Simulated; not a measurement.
Records of electronic-structure calculations.

**Simulated STM of Cr monolayer on Rh(100), started antiferromagnetic**

The cell holds 10 atoms: 8 Rh and 2 Cr. Its edges and angles: a = 3.800 Å, b = 3.800 Å, c = 24.576 Å, α = 90.0°, β = 90.0°, γ = 90.0°. Vacuum lies along c.

```
method                                                              : plane-wave DFT, PBE, built-in PAW; Tersoff-Hamann images (and 1 further level or step)
program                                                             : unnamed code
settings of one run                                                 : cutoff 420 eV, 16×16×1 k-mesh, Fermi-Dirac occupations, smearing width 0.05 eV, collinear spin, surface Cr monolayer on Rh(100), started antiferromagnetic, biases (-0.1, -0.5, -1, 0.1, 0.5, 1) V, heights (3, 5) Å, starting moments 0 0 0 0 0 0 0 0 3 -3 μB
cost                                                                : 4 runs, 1.9 min in all on 4 threads of AMD EPYC 9R45, shared host (the runs of this entry)
notes                                                               : The run is spin-polarised, with a total moment of 0.00 μB a cell (absolute 6.77). The program’s warnings: published levels not confirmed and xc potential rough in thin density. Windows of 0.1 eV or less hold few states of the mesh, so their images are sensitive to sampling. The in-plane cell was held at the value typed in, not relaxed. Spin-orbit coupling is left out, which matters for the bands of elements this heavy.
work function                                                       : 4.50 eV
filled states, sample bias -0.1 V, setpoint the mean density at 3 Å : corrugation 0.086 Å, highest over Rh
filled states, sample bias -0.1 V, setpoint the mean density at 5 Å : corrugation 0.015 Å, highest over Rh
filled states, sample bias -0.5 V, setpoint the mean density at 3 Å : corrugation 0.016 Å, highest over Rh
filled states, sample bias -0.5 V, setpoint the mean density at 5 Å : corrugation 0.0066 Å, too flat to name a site
filled states, sample bias -1 V, setpoint the mean density at 3 Å   : corrugation 0.0096 Å, too flat to name a site
filled states, sample bias -1 V, setpoint the mean density at 5 Å   : corrugation 0.0067 Å, too flat to name a site
empty states, sample bias +0.1 V, setpoint the mean density at 3 Å  : corrugation 0.016 Å, highest 1.3 Å off the nearest upper atom (Cr)
empty states, sample bias +0.1 V, setpoint the mean density at 5 Å  : corrugation 0.0025 Å, too flat to name a site
empty states, sample bias +0.5 V, setpoint the mean density at 3 Å  : corrugation 0.021 Å, highest 1.3 Å off the nearest upper atom (Cr)
empty states, sample bias +0.5 V, setpoint the mean density at 5 Å  : corrugation 0.0027 Å, too flat to name a site
empty states, sample bias +1 V, setpoint the mean density at 3 Å    : corrugation 0.082 Å, highest over Cr
empty states, sample bias +1 V, setpoint the mean density at 5 Å    : corrugation 0.013 Å, highest over Cr
```

The bright spots lie over Rh in the filled states and over a site between the upper atoms or, by bias and height, over Cr in the empty states, with corrugations from 0.0025 to 0.086 Å. Between 3 and 5 Å the density falls as exp(−2κz) with κ from 1.07 to 1.15 Å⁻¹, so the current drops by a factor of 8.5 to 10.0 per ångström.

[Logs are printed without paths, hosts, clocks, repeated set-up lines and the standing remarks that a program may print on its own settings, such as how far it seeks lower states.]

[Hosts, paths, dates, database ids (printed as entryN), source tags and the programs' standing remarks are cut or masked in the printed files.]
